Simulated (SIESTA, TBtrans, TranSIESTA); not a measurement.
## 5 layers of CaO(001) between Li(100) leads: electron transport

Wanted: T(E) and the current-voltage curve of 5 layers of CaO(001) between Li(100) leads. The current runs along the third cell vector; the first and last atoms are layers of the leads.

Program: SIESTA 5.4.2, TranSIESTA 5.4.2 and TBtrans 5.4.2. Level of theory: LDA, numerical atomic orbitals (SZP), PseudoDojo norm-conserving files converted to PSML; Green functions with half-infinite leads, in the first sound run; inputs show where later runs differ. Results are calculated unless marked as measured.

## Step 1: Starting point

The cell holds 23 atoms: 13 Li, 5 O and 5 Ca. Cell: a = 3.440 Å, b = 3.440 Å, c = 34.320 Å, α = 90.0°, β = 90.0°, γ = 90.0°. Regions: left electrode layer, 4 atoms (4 Li); scattering region, 15 atoms (5 Li, 5 O and 5 Ca); right electrode layer, 4 atoms (4 Li). The structure's axis is c.

Coordinates:

```xyz
23
Lattice="3.4400 0.0000 0.0000 0.0000 3.4400 0.0000 0.0000 0.0000 34.3200" Properties=species:S:1:pos:R:3 pbc="T T T"
Li    0.0000    0.0000    0.8600
Li    1.7200    1.7200    2.5800
Li    0.0000    0.0000    4.3000
Li    1.7200    1.7200    6.0200
Li    0.0000    0.0000    7.7400
Li    1.7200    1.7200    9.4600
O     1.7200    1.7200   11.4600
Ca    0.0000    0.0000   11.4600
O     0.0000    0.0000   13.8800
Ca    1.7200    1.7200   13.8800
O     1.7200    1.7200   16.3000
Ca    0.0000    0.0000   16.3000
O     0.0000    0.0000   18.7200
Ca    1.7200    1.7200   18.7200
O     1.7200    1.7200   21.1400
Ca    0.0000    0.0000   21.1400
Li    1.7200    1.7200   23.1400
Li    0.0000    0.0000   24.8600
Li    1.7200    1.7200   26.5800
Li    0.0000    0.0000   28.3000
Li    1.7200    1.7200   30.0200
Li    0.0000    0.0000   31.7400
Li    1.7200    1.7200   33.4600
```

## Step 2: The electrode

The half-infinite leads enter through self-energies, which come from the Hamiltonian of one bulk principal layer. This run also gives the lead's Fermi level, to which the junction is matched.

File ELEC.fdf:

```
SystemLabel ELEC
NumberOfAtoms 4
NumberOfSpecies 3
%block ChemicalSpeciesLabel
  1 3 Li
  2 8 O
  3 20 Ca
%endblock ChemicalSpeciesLabel
LatticeConstant 1.0 Ang
%block LatticeVectors
  3.440000 0.000000 0.000000
  0.000000 3.440000 0.000000
  0.000000 0.000000 6.880000
%endblock LatticeVectors
AtomicCoordinatesFormat Ang
%block AtomicCoordinatesAndAtomicSpecies
  0.000000 0.000000 0.860000 1
  1.720000 1.720000 2.580000 1
  0.000000 0.000000 4.300000 1
  1.720000 1.720000 6.020000 1
%endblock AtomicCoordinatesAndAtomicSpecies
XC.Functional LDA
XC.Authors PW92
PAO.BasisSize SZP
PAO.EnergyShift 0.01 Ry
PAO.SplitNorm 0.15
Mesh.Cutoff 300 Ry
ElectronicTemperature 300 K
Spin non-polarized
MaxSCFIterations 200
SCF.MustConverge true
SCF.DM.Tolerance 0.0001
SCF.H.Tolerance 0.001 eV
SCF.Mixer.Method Pulay
SCF.Mixer.Weight 0.05
SCF.Mixer.History 10
WriteMullikenPop 1
PAO.Polarization.NonPerturbative true
%block kgrid.MonkhorstPack
  8 0 0 0.0
  0 8 0 0.0
  0 0 14 0.0
%endblock kgrid.MonkhorstPack
Diag.ParallelOverK true
TS.HS.Save true
TS.DE.Save true
```

Launch:

```console
$ OMP_NUM_THREADS=1 mpirun -n 4 siesta ELEC.fdf > main.lead.out
```

Output:

```text
[set-up: chosen lines alone; mixer, timer, moment and ruler lines and repeats of a warning are left out throughout]
                           *  WELCOME TO SIESTA  *
reinit: Reading from file ELEC.fdf
reinit: System Label: ELEC
Semicore shell(s) with  2 electrons included in the valence for Li
Semicore shell(s) with  8 electrons included in the valence for Ca
%block PAO.Basis                 # Define Basis set
# WARNING: This information might be incomplete!
Li                    3                    # Species label, number of l-shells
 n=1   0   1                         # n, l, Nzeta
   2.466
   1.000
 n=2   0   1                         # n, l, Nzeta
   9.023
   1.000
 n=2   1   1                         # n, l, Nzeta
   9.023
   1.000
O                     3                    # Species label, number of l-shells
 n=2   0   1                         # n, l, Nzeta
   3.554
   1.000
 n=2   1   1                         # n, l, Nzeta
   4.291
   1.000
 n=3   2   1                         # n, l, Nzeta
   4.291
   1.000
Ca                    4                    # Species label, number of l-shells
 n=3   0   1                         # n, l, Nzeta
   3.202
   1.000
 n=4   0   1                         # n, l, Nzeta
   8.345
   1.000
 n=3   1   1                         # n, l, Nzeta
   3.640
   1.000
 n=4   1   1                         # n, l, Nzeta
   8.345
   1.000
%endblock PAO.Basis
siesta: System type = bulk
initatomlists: Number of atoms, orbitals, and projectors:      4    20    32
redata: Spin configuration                          = none
redata: Mesh Cutoff                                 =   300.0000 Ry
redata: Max. number of SCF Iter                     =      200
Total number of electrons:    12.000000
siesta: k-grid: Number of k-points = 488
Attempting to read DM from file... Failed...
InitMesh: MESH = 36 x 36 x 72 = 93312
InitMesh: Mesh cutoff (required, used) =   300.000   302.684 Ry
[...]
iscf     Eharris(eV)        E_KS(eV)     FreeEng(eV)     dDmax    Ef(eV) dHmax(eV)
   scf:    1     -765.332834     -773.683328     -773.687433  0.923487 -6.208280  0.292620
   scf:    2     -773.683354     -773.683341     -773.687447  0.000084 -6.209137  0.277711
   scf:    3     -773.683553     -773.683448     -773.687574  0.001558 -6.225116  0.000106
   scf:    4     -773.683448     -773.683448     -773.687574  0.000012 -6.225194  0.000368
SCF Convergence by DM+H criterion
max |DM_out - DM_in|         :     0.0000116944
max |H_out - H_in|      (eV) :     0.0003682179
SCF cycle converged after 4 iterations
[...]
siesta: E_KS(eV) =             -773.6834
[...]
Max    0.000000    constrained
[...]
siesta: Final energy (eV):
siesta:  Band Struct. =    -445.188165
siesta:       Kinetic =     563.269885
siesta:       Hartree =     193.929426
siesta:         Edftu =       0.000000
siesta:       Eso     =       0.000000
siesta:    Ext. field =       0.000000
siesta:         Exch. =    -153.186333
siesta:         Corr. =     -18.239461
siesta:     Bulk bias =       0.000000
siesta:   Exch.-corr. =    -171.425794
siesta:  Ion-electron =   -1171.440209
siesta:       Ion-ion =    -188.016757
siesta:       Ekinion =       0.000000
siesta: D3 dispersion =       0.000000
siesta:         Total =    -773.683448
siesta:         Fermi =      -6.225194
[...]
WARNING: BASIS_ENTHALPY and BASIS_HARRIS_ENTHALPY files are deprecated. They will be removed in future releases.
[...]
Mulliken Atomic Populations:
Atom #   charge [q] valence [e]  Species
     1    -0.000000    3.000000  Li
     2    -0.000000    3.000000  Li
     3     0.000000    3.000000  Li
     4     0.000000    3.000000  Li
--------------------
 Total    -0.000000
[...]
Job completed
Job completed
```

The job ended after 3.2 s (4 MPI ranks of Arm Neoverse V1, shared host; peak memory 0.69 GiB).

This step gave:

| Quantity | Value |
| --- | --- |
| free energy | -773.6876 eV |
| Fermi energy | -6.225 eV |
| orbitals | 20 |
| largest coupling past the next principal layer | 0.002765 eV |

SIESTA lists orbital radii in bohr. The longest on the lead's atoms, 9.02 bohr, is 4.77 Å, so two such orbitals overlap up to 9.55 Å; the nearest atoms of layers two apart are 8.94 Å apart. The projectors of the pseudopotentials let the Hamiltonian reach a little farther than the overlap.

The open system couples each principal layer to its neighbours alone. The stored Hamiltonian's elements past the next layer are 0.0028 eV at most, small enough to leave out.

(Continued in part 2 of 6.)

[Logs are printed without paths, hosts, clocks, repeated set-up lines and the standing remarks that a program may print on its own settings, such as how far it seeks lower states.]

[Hosts, paths, dates, database ids (printed as entryN), source tags and the programs' standing remarks are cut or masked in the printed files.]

[The hand estimate by Mott's formula is printed only where it lies within 25 % of the full integral.]
